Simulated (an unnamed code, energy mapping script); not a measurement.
**Spin model of TiBr2 in the CdI2 structure from collinear orders**

Aim: the exchange couplings of TiBr2 in the CdI2 structure from the energies of a few collinear orders, and the ordering temperature that they give.

Calculated with the unnamed code; PBE0; plane waves, collinear spin, no spin–orbit coupling.

## Step 1: The structure

Symmetry: P-3m1, No. 164, trigonal system. Conventional cell: a = 3.921 Å, b = 3.921 Å, c = 6.149 Å, α = 90.00°, β = 90.00°, γ = 120.00°. Nearest to Ti lie 6 Br at 2.72 Å. Br has 3 Ti at 2.72 Å nearest. CdI2 prototype, lattice guessed from radii. Farther neighbours and most contacts between anions are not listed.

This cell was built for the study (CdI2 prototype, lattice guessed from radii), not taken from an experiment; the compound need not form in this structure.

The cell was relaxed beforehand in the unnamed code under PBE with U = 2.4 eV on Ti d, ortho-atomic projectors, D3(BJ) dispersion, from parallel moments.

Exact exchange localises the open shell without a U to choose, and it is dear.

## Step 2: Order 1: parallel, cell A of 6 atoms

The parallel order is the zero of energy for this cell and mesh.

File input.yaml:

```yaml
crystal:
  lattice:
    - [-3.920974148, 0.0, 0.0]
    - [0.0, 0.0, -6.148506263]
    - [0.0, -6.79132644, 0.0]
  atoms:
    - { symbol: Ti, position: [0.5, 0.0, 0.5], spin: 1.0 }
    - { symbol: Ti, position: [0.0, 0.0, 0.0], spin: 1.0 }
    - { symbol: Br, position: [0.500000001, 0.753848552, 0.166666666] }
    - { symbol: Br, position: [0.0, 0.753848552, 0.666666666] }
    - { symbol: Br, position: [0.0, 0.246151448, 0.333333334] }
    - { symbol: Br, position: [0.499999999, 0.246151448, 0.833333334] }
magnetization:
  spin_polarized: true
kpoints:
  mp_grid: { grid: [6, 4, 4] }
hamiltonian:
  xc: pbe0
scf:
  occupations: { method: fermi_dirac, width: 0.05 }
output:
  eigenvalues: true
```

The run is started by

```sh
$ dft run input.yaml --threads 4 --pin off --max-ram 8192MiB --backend cpu --events-out ev --progress --plain --runs-dir out
```

Numbers of over 12 decimals in the logs are rounded to 6 here.

The log of the run:

```text
Engine: dft, aarch64-unknown-linux-gnu
Pseudopotentials: kind: paw
Pseudopotential: Ti, paw, valence charge 12, recommended cutoff 420 eV (normal), Ti.paw
Pseudopotential: Br, paw, valence charge 7, recommended cutoff 420 eV (normal), Br.paw
Functional definition: PBE0
  parameter a = 0.25
  parameter kappa = 0.804
  parameter beta = 0.066725
  exchange = (1 - a)*pbe_x(kappa = kappa, mu = beta*pi^2/3) + a*exact_x
  correlation = pbe_c(beta = beta)
Crystal: 6 atoms, lattice volume = 163.726 Å³
Basis set: ecut = 420 eV, 3215 PW (Γ)
Bands: 33, of which v1, the nominal top of the filled ones, is band 26 counted from 1 (25 counted from 0)
Symmetry: 8 space group operations
Space group: P-3m1 (ITA 164), of the structure as read, at distance tolerance 5.5e-5 Å
Magnetic group: BNS 164.85 (UNI 1315), of the structure as read, at distance tolerance 5.5e-5 Å
k-points: 40 of 96
Non-local potential: Ti, projectors of the file, l = 0: 3, l = 1: 2, l = 2: 3, l = 3: 1
Non-local potential: Br, projectors of the file, l = 0: 2, l = 1: 2, l = 2: 2
PAW form: soft (Blöchl's): semilocal exchange-correlation on the pseudo side does not see the compensation charge
PAW frozen core: Ti, regenerated for the run's functional, and the local potential with it (the file was generated under x = pbe(κ = 0.804, μ = 0.219515), c = pbe(β = 0.066725))
PAW frozen core: Br, regenerated for the run's functional, and the local potential with it (the file was generated under x = pbe(κ = 0.804, μ = 0.219515), c = pbe(β = 0.066725))
PAW one-centre angular grid: Ti, 590 points (default); XC on 64 Gauss nodes
PAW one-centre angular grid: Br, 110 points (default); XC on 64 Gauss nodes
Initial density: superposition of atomic densities (chi_scale 0.1, normalization cell, long waves kept (reshape's long-wave potential 0.09 eV rms))
Starting moments: Σ|m| = 2 μB on 2 of 6 sites
Initial wavefunctions: pseudopotential atomic-orbital guess
Functional: x = pbe(κ = 0.804, μ = 0.219515), c = pbe(β = 0.066725), warm-up for x = 0.75 pbe(κ = 0.804, μ = 0.219515) + 0.25 exact, c = pbe(β = 0.066725)
SCF iter   1: F=—  HF=-16148.756440 eV  |F-HF|=—  |Δ(HF+E_count)|=         —  Δρ=1.23e-1 (↑1.23e-1 ↓6.32e-2)  dr2=1.22e2  dr2_m=1.70e0  M=4.028 μB ∫|m|=4.485 μB  β_m=1.00  ethr=1.00e-1  ⟨swp⟩=3.0  Hψ=7139  notcnv=0
preconditioner: auto → Kerker (q_TF=auto, 2.254 Å⁻¹)  [metal: Δε(μ)=0.004 eV  Ē_g=5.266 eV  σ=0.050 eV  W_gap=0.02  n_scr=38 (ndim 8)  ℏωp=17.4 eV  f_vac=0.015  D(μ)=9.92/eV (n_scr^D=92)]
spin=Collinear: Kerker preconditioning applied to the charge; magnetization (m = ρ↑ − ρ↓) channel mixes plain (no charge-response kernel on spin).
iter 2 solved again at ethr=8.87e-3 eV; its pass at ethr=1.00e-1 eV (dr2=4.61e0 eV) is discarded
SCF iter   2: F=—  HF=-16138.871434 eV  |F-HF|=—  |Δ(HF+E_count)|=    9.89e0  Δρ=2.33e-2 (↑2.33e-2 ↓1.22e-2)  dr2=4.04e0  dr2_m=1.21e-1  M=3.999 μB ∫|m|=4.122 μB  β_m=1.00  ethr=8.87e-3  ⟨swp⟩=3.7  Hψ=12054  notcnv=0
eigensolver tolerance schedule: the retry pair's looser diagonalisation over-reported the residual by 0.14 of it (diagonalisation noise at 0.16 of the residual, at the tolerance the schedule requests for it); recorded, not acted on — ethr = c·dr2/N_el stays at c = 1.0e-1
SCF iter   3: F=—  HF=-16138.762191 eV  |F-HF|=—  |Δ(HF+E_count)|=   1.09e-1  Δρ=1.38e-2 (↑1.38e-2 ↓1.04e-2)  dr2=2.61e0  dr2_m=1.15e-2  M=4.000 μB ∫|m|=4.170 μB  β_m=1.00  ethr=7.78e-3  ⟨swp⟩=2.0  Hψ=5283  notcnv=0
SCF iter   4: F=—  HF=-16138.282985 eV  |F-HF|=—  |Δ(HF+E_count)|=   4.79e-1  Δρ=7.88e-3 (↑7.88e-3 ↓4.94e-3)  dr2=3.04e-1  dr2_m=7.96e-3  M=4.000 μB ∫|m|=4.178 μB  β_m=1.00  ethr=5.02e-3  ⟨swp⟩=3.4  Hψ=7471  notcnv=0
SCF iter   5: F=—  HF=-16138.241778 eV  |F-HF|=—  |Δ(HF+E_count)|=   4.12e-2  Δρ=3.43e-3 (↑3.43e-3 ↓3.01e-3)  dr2=1.43e-1  dr2_m=1.10e-3  M=4.000 μB ∫|m|=4.174 μB  β_m=0.30  ethr=5.85e-4  ⟨swp⟩=5.7  Hψ=7074  notcnv=0  defer=8
Mixer restart at iter 5: flushing history
spin-set hold released at iteration 5 (site moments contracting): the magnetisation degrees of freedom join the quasi-Newton model from the next iteration; the mixer history was flushed
SCF iter   6: F=—  HF=-16138.246027 eV  |F-HF|=—  |Δ(HF+E_count)|=   4.25e-3  Δρ=2.58e-3 (↑2.58e-3 ↓2.41e-3)  dr2=1.09e-1  dr2_m=6.64e-4  M=4.000 μB ∫|m|=4.177 μB  β_m=0.65  ethr=2.74e-4  ⟨swp⟩=2.3  Hψ=5306  notcnv=0  defer=8
SCF iter   7: F=—  HF=-16138.256614 eV  |F-HF|=—  |Δ(HF+E_count)|=   1.06e-2  Δρ=1.13e-3 (↑1.13e-3 ↓8.67e-4)  dr2=3.26e-2  dr2_m=1.82e-4  M=4.000 μB ∫|m|=4.184 μB  β_m=0.82  ethr=2.09e-4  ⟨swp⟩=2.7  Hψ=5367  notcnv=0  defer=4
SCF iter   8: F=—  HF=-16138.259807 eV  |F-HF|=—  |Δ(HF+E_count)|=   3.19e-3  Δρ=5.82e-4 (↑5.82e-4 ↓3.70e-4)  dr2=1.99e-3  dr2_m=6.07e-5  M=4.000 μB ∫|m|=4.180 μB  β_m=0.85  ethr=6.26e-5  ⟨swp⟩=4.3  Hψ=6812  notcnv=0  defer=10
[...]
SCF 1 converged in 16 iterations: F = -16138.260755 eV  dr2 = 2.73e-10
  greatest PAW one-centre occupation: 0.999 electrons in one spin orbital (limit 2), on the Ti atom at site 1 (counted from 0), in its partial waves of l = 0
Initial density: handed on by an earlier stage of this run
Starting moments: Σ|m| = 2 μB on 2 of 6 sites; this step starts from the density that it was given
Initial wavefunctions: those handed on with the density
[...]
Frozen-core exchange: fock
[...]
preconditioner: auto → none  [insulator: Δε(μ)=3.085 eV  Ē_g=11.427 eV  σ=0.050 eV  W_gap=1.00  n_scr=38 (ndim 8)  ℏωp=17.4 eV  f_vac=0.039  D(μ)=0.00/eV (n_scr^D=0)]
[...]
SCF 5 stopped early in 3 iterations: F = -16146.862105 eV  dr2 = 1.08e-3
hybrid outer 4: dexx = +1.336e-2 eV, tail = 1.69e-2 eV, Δε = 1.42e-1 eV (about 1.23e-1 eV left of the loop's levels)
Frozen-core exchange: fock
[...]
preconditioner: auto → none  [insulator: Δε(μ)=3.174 eV  Ē_g=11.462 eV  σ=0.050 eV  W_gap=1.00  n_scr=38 (ndim 8)  ℏωp=17.4 eV  f_vac=0.039  D(μ)=0.00/eV (n_scr^D=0)]
[...]
SCF 6 stopped early in 14 iterations: F = -16146.866993 eV  dr2 = 1.21e-6
hybrid outer 5: dexx = +8.476e-3 eV, tail = 5.16e-4 eV, Δε = 1.01e-1 eV (about 5.94e-2 eV left of the loop's levels)
Frozen-core exchange: fock
[...]
preconditioner: auto → none  [insulator: Δε(μ)=3.200 eV  Ē_g=11.471 eV  σ=0.050 eV  W_gap=1.00  n_scr=38 (ndim 8)  ℏωp=17.4 eV  f_vac=0.039  D(μ)=0.00/eV (n_scr^D=0)]
[...]
SCF iter   3: F=—  HF=-16146.866994 eV  |F-HF|=—  |Δ(HF+E_count)|=   5.34e-6  Δρ=2.26e-5 (↑2.26e-5 ↓3.08e-6)  dr2=1.02e-6  dr2_m=1.66e-7  M=4.000 μB ∫|m|=4.139 μB  β_m=0.76  ethr=2.05e-9  ⟨swp⟩=5.3  Hψ=6142  notcnv=0  defer=19
SCF iter   4: F=—  HF=-16146.866997 eV  |F-HF|=—  |Δ(HF+E_count)|=   2.50e-6  Δρ=1.65e-5 (↑1.65e-5 ↓4.73e-6)  dr2=5.68e-7  dr2_m=1.35e-7  M=4.000 μB ∫|m|=4.139 μB  β_m=0.88  ethr=6.30e-10  ⟨swp⟩=5.2  Hψ=7221  notcnv=0  defer=18
SCF iter   5: F=—  HF=-16146.867000 eV  |F-HF|=—  |Δ(HF+E_count)|=   3.07e-6  Δρ=1.39e-5 (↑1.39e-5 ↓2.97e-6)  dr2=5.21e-7  dr2_m=8.38e-8  M=4.000 μB ∫|m|=4.139 μB  β_m=0.37  ethr=2.42e-10  ⟨swp⟩=5.6  Hψ=8152  notcnv=0  defer=14
SCF iter   6: F=—  HF=-16146.867002 eV  |F-HF|=—  |Δ(HF+E_count)|=   2.32e-6  Δρ=6.61e-6 (↑6.61e-6 ↓3.02e-6)  dr2=3.19e-7  dr2_m=2.51e-8  M=4.000 μB ∫|m|=4.139 μB  β_m=0.13  ethr=2.42e-10  ⟨swp⟩=5.5  Hψ=8005  notcnv=0  defer=14
SCF iter   7: F=—  HF=-16146.867004 eV  |F-HF|=—  |Δ(HF+E_count)|=   2.02e-6  Δρ=3.50e-6 (↑3.50e-6 ↓2.35e-6)  dr2=2.13e-7  dr2_m=8.35e-9  M=4.000 μB ∫|m|=4.139 μB  β_m=0.33  ethr=9.98e-11  ⟨swp⟩=5.8  Hψ=8925  notcnv=0  defer=14
SCF iter   8: F=—  HF=-16146.867009 eV  |F-HF|=—  |Δ(HF+E_count)|=   4.40e-6  Δρ=4.61e-6 (↑4.61e-6 ↓6.62e-7)  dr2=7.38e-8  dr2_m=9.45e-9  M=4.000 μB ∫|m|=4.139 μB  β_m=0.83  ethr=1.63e-11  ⟨swp⟩=7.7  Hψ=12218  notcnv=0  defer=17
SCF iter   9: F=-16146.867010 eV  HF=-16146.867010 eV  |F-HF|=1.62e-9  |Δ(HF+E_count)|=   1.85e-6  Δρ=3.82e-6 (↑3.82e-6 ↓7.71e-7)  dr2=1.59e-8  dr2_m=7.46e-9  M=4.000 μB ∫|m|=4.139 μB  ethr=1.63e-11  ⟨swp⟩=7.7  Hψ=12235  notcnv=0  defer=18
SCF 7 converged in 9 iterations: F = -16146.867010 eV  dr2 = 1.59e-8
hybrid outer 6: dexx = +4.301e-4 eV, tail = 8.03e-6 eV, magnetization grown 1.0117 times (not accepted), Δε = 6.36e-3 eV (about 3.41e-3 eV left of the loop's levels)
Frozen-core exchange: fock
SCF iter   1: F=—  HF=-16146.867008 eV  |F-HF|=—  |Δ(HF+E_count)|=         —  Δρ=5.94e-6 (↑5.94e-6 ↓9.09e-7)  dr2=2.70e-8  dr2_m=1.67e-8  M=4.000 μB ∫|m|=4.139 μB  β_m=0.30  ethr=9.28e-9  ⟨swp⟩=7.3  Hψ=6655  notcnv=0
preconditioner: auto → none  [insulator: Δε(μ)=3.200 eV  Ē_g=11.470 eV  σ=0.050 eV  W_gap=1.00  n_scr=38 (ndim 8)  ℏωp=17.4 eV  f_vac=0.039  D(μ)=0.00/eV (n_scr^D=0)]
SCF iter   2: F=—  HF=-16146.867008 eV  |F-HF|=—  |Δ(HF+E_count)|=   1.44e-8  Δρ=5.45e-6 (↑5.45e-6 ↓8.34e-7)  dr2=1.63e-8  dr2_m=1.42e-8  M=4.000 μB ∫|m|=4.139 μB  β_m=0.60  ethr=2.98e-11  ⟨swp⟩=5.6  Hψ=6126  notcnv=0  defer=43
SCF iter   3: F=-16146.867008 eV  HF=-16146.867008 eV  |F-HF|=1.54e-9  |Δ(HF+E_count)|=   6.04e-8  Δρ=2.46e-6 (↑2.46e-6 ↓6.56e-7)  dr2=2.66e-9  dr2_m=3.41e-9  M=4.000 μB ∫|m|=4.139 μB  ethr=2.59e-11  ⟨swp⟩=5.7  Hψ=6811  notcnv=0  defer=19
SCF 8 converged in 3 iterations: F = -16146.867008 eV  dr2 = 2.66e-9
hybrid outer 7: dexx = +9.880e-8 eV, tail = 1.58e-7 eV, Δε = 4.44e-4 eV (about 1.44e-3 eV left of the loop's levels)
this state was not tested for a lower state beside it, because the functional holds exact exchange (a hybrid, or Hartree-Fock), whose exchange loop this test does not read (fock_operator); the stability check (scf.self_checks: high) cannot read this state: a pseudopotential is PAW: the check reads norm-conserving sets alone
hybrid SCF converged: 7 outer / 51 inner (+16 warm-up), last move |dexx| = 9.88e-8 eV, tail = 1.58e-7 eV
Magnetization: 4.0000 μB (28.0000 up, 24.0000 down)
Absolute magnetization: 4.1343 μB (∫|ρ↑−ρ↓|, with the PAW one-centre terms)
Spin contamination: 0.0106 ħ² per cell (⟨S²⟩ above its minimum at these occupations)
Per-site moments (μB) at R_I (Å): [(1.643953, 1.123277), (1.643953, 1.123277), (-0.00186786, 1.123277), (-0.00186786, 1.123277), (-0.00186786, 1.123277), (-0.00186786, 1.123277)]
Free energy (F): -16146.867008 eV
Frozen-core exchange: fock
Harris-Foulkes:  -16146.867008 eV  (|F-HF|=1.54e-9)
Internal energy: -16146.867008 eV  (E = F + TS)
E sigma→0 (E₀):  -16146.867008 eV
Fermi energy:    6.853729 eV
--- Per-component energies (eV) ---
  E_band       = -636.762095
  E_kinetic    = 1076.654831
  E_local      = -3760.445079  (includes V_loc(G=0)·N_el)
  E_nonlocal   = 306.215910
  E_hartree    = 1452.185029
  E_xc         = -958.772194
  E_vxc        = -507.025672  (∫ρ·V_xc dr)
  E_exx        = -156.986211  (= α·E_x^exact, valence–valence)
  E_paw        = -11231.039118  (= ΣΔE_a)
  E_vpaw       = -342.559763  (= ΣTr[D̂ρ^β])
  E_aug_tail   = 0.000268  (compensation charges beyond the density's cutoff)
  E_ewald      = -2872.965176
  E_core_change = -1.715268  (= ΣΔE_core)
  E_smearing   = -0.000000  (= −TS)
  E_closure    = -0.000000  (closes the sum)
  Σ components = -16146.867008   (vs F -16146.867008, Δ=-1.82e-12)
--- Band table (eV; the first three rows and the last of 80) ---
  k-point 0 ↑: bands = [... 22 lower, 2.2680, 2.6078, 4.3452, 4.3452, 4.4091, 5.2094, 8.4520, 8.7514, ... 3 higher]
  k-point 1 ↑: bands = [... 22 lower, 2.0607, 2.5103, 4.4140, 4.4253, 4.5219, 5.1106, 8.5711, 8.7440, ... 3 higher]
  k-point 2 ↑: bands = [... 22 lower, 2.1394, 2.1394, 4.4458, 4.4458, 4.8498, 4.8498, 8.6744, 8.6744, ... 3 higher]
  k-point 39 ↓: bands = [... 22 lower, 1.6545, 1.6545, 8.7313, 8.7313, 10.4496, 10.4496, 10.5056, 10.5056, ... 3 higher]
```

Wall time 5.4 min (4 threads of Arm Neoverse V2, shared host); peak memory 6 GiB; 20 min of CPU time.

Spin moment in the sphere by atom:

```
atom  spin moment in the sphere (μB)
 Ti1                            1.64
 Ti2                            1.64
 Br3                            0.00
 Br4                            0.00
 Br5                            0.00
 Br6                            0.00
```

The run ends ferromagnetic.

## Step 3: Order 2: compensated +−, cell A of 6 atoms

This order reverses 4 of the 6 neighbours at 3.92 Å and 0 of the 2 neighbours at 6.15 Å, counted for an average magnetic atom.

Changes to input.yaml since step 2:

```diff
@@ -7,3 +7,3 @@
     - { symbol: Ti, position: [0.5, 0.0, 0.5], spin: 1.0 }
-    - { symbol: Ti, position: [0.0, 0.0, 0.0], spin: 1.0 }
+    - { symbol: Ti, position: [0.0, 0.0, 0.0], spin: -1.0 }
     - { symbol: Br, position: [0.500000001, 0.753848552, 0.166666666] }
```

The log of the run:

```text
[...]
Crystal: 6 atoms, lattice volume = 163.726 Å³
Basis set: ecut = 420 eV, 3215 PW (Γ)
Bands: 33, of which v1, the nominal top of the filled ones, is band 26 counted from 1 (25 counted from 0)
Symmetry: 4 space group operations
[...]
k-points: 40 of 96
[...]
Starting moments: Σ|m| = 2 μB on 2 of 6 sites
Starting magnetic order: antiferromagnet; a translation exchanges its spin sublattices: spin-degenerate at every k-point
[...]
the translation (0.5, 0, 0.5) carries every atom to within crystal.symmetry.tolerance of an atom of its element with the starting moment reversed, but both spin channels are solved: under a hybrid functional one channel is solved only on norm-conserving pseudopotentials (hamiltonian.pseudopotentials.kind)
SCF iter   1: F=—  HF=-16148.701564 eV  |F-HF|=—  |Δ(HF+E_count)|=         —  Δρ=9.73e-2 (↑9.73e-2 ↓9.73e-2)  dr2=1.25e2  dr2_m=1.31e0  M=0.000 μB ∫|m|=4.075 μB  β_m=1.00  ethr=1.00e-1  ⟨swp⟩=3.0  Hψ=7167  notcnv=0
[...]
SCF iter  22: F=-16138.278845 eV  HF=-16138.278845 eV  |F-HF|=8.00e-11  |Δ(HF+E_count)|=  1.98e-10  Δρ=1.70e-7 (↑1.70e-7 ↓1.21e-7)  dr2=1.66e-10  dr2_m=1.14e-11  M=0.000 μB ∫|m|=3.779 μB  ethr=2.43e-12  ⟨swp⟩=4.0  Hψ=5422  notcnv=0  defer=2
SCF 1 converged in 22 iterations: F = -16138.278845 eV  dr2 = 1.66e-10
[...]
Frozen-core exchange: fock
[...]
SCF 2 stopped early in 8 iterations: F = -16146.915017 eV  dr2 = 2.16e-4
[...]
hybrid outer 1: dexx = +7.283e-1 eV, tail = 2.00e-3 eV
Frozen-core exchange: fock
[...]
SCF 3 stopped early in 9 iterations: F = -16146.915958 eV  dr2 = 1.99e-6
[...]
Frozen-core exchange: fock
[...]
SCF 4 converged in 10 iterations: F = -16146.915970 eV  dr2 = 1.44e-8
[...]
Frozen-core exchange: fock
[...]
SCF 5 converged in 3 iterations: F = -16146.915971 eV  dr2 = 8.73e-9
[...]
Magnetization: 0.0000 μB (26.0000 up, 26.0000 down)
Absolute magnetization: 4.0411 μB (∫|ρ↑−ρ↓|, with the PAW one-centre terms)
[...]
Per-site moments (μB) at R_I (Å): [(1.616221, 1.123277), (-1.616218, 1.123277), (0.00143871, 1.123277), (-0.00144036, 1.123277), (-0.00144036, 1.123277), (0.00143871, 1.123277)]
Free energy (F): -16146.915971 eV
Frozen-core exchange: fock
[...]
Internal energy: -16146.915971 eV  (E = F + TS)
E sigma→0 (E₀):  -16146.915971 eV
Fermi energy:    6.693228 eV
[...]
--- Band table (eV; the first three rows and the last of 80) ---
  k-point 0 ↑: bands = [... 22 lower, 2.2897, 2.5930, 4.4321, 4.7330, 8.3529, 8.9472, 9.4784, 9.7337, ... 3 higher]
  k-point 1 ↑: bands = [... 22 lower, 2.1123, 2.5030, 4.4724, 4.7909, 8.4661, 8.9614, 9.7308, 9.7527, ... 3 higher]
  k-point 2 ↑: bands = [... 22 lower, 2.1208, 2.1786, 4.4987, 4.8445, 8.5980, 8.8980, 9.7779, 9.7974, ... 3 higher]
  k-point 39 ↓: bands = [... 22 lower, 1.6245, 1.6386, 4.5725, 4.8421, 8.5748, 9.4961, 9.8917, 10.0153, ... 3 higher]
```

Run time: 3.9 min. Hardware: 4 threads; peak memory 6.1 GiB; 15 min of CPU time.

Spin moment in the sphere by atom:

```
atom  spin moment in the sphere (μB)
 Ti1                            1.62
 Ti2                           -1.62
 Br3                            0.00
 Br4                            0.00
 Br5                            0.00
 Br6                            0.00
```

The run ends antiferromagnetic, 24.48 meV a magnetic atom below the parallel order of its cell.

(Part 1 of 2 ends here.)

[Logs and program files are shortened in this print: banners, set-up blocks, solver, clock and traceback lines can be left out without a mark of their own.]

[Logs are printed without paths, hosts, clocks, repeated set-up lines and the standing remarks that a program may print on its own settings, such as how far it seeks lower states.]

[Hosts, paths, dates, database ids (printed as entryN), source tags and the programs' standing remarks are cut or masked in the printed files.]

[Where a cell is said to come from a database of computed structures, the database is the Materials Project.]
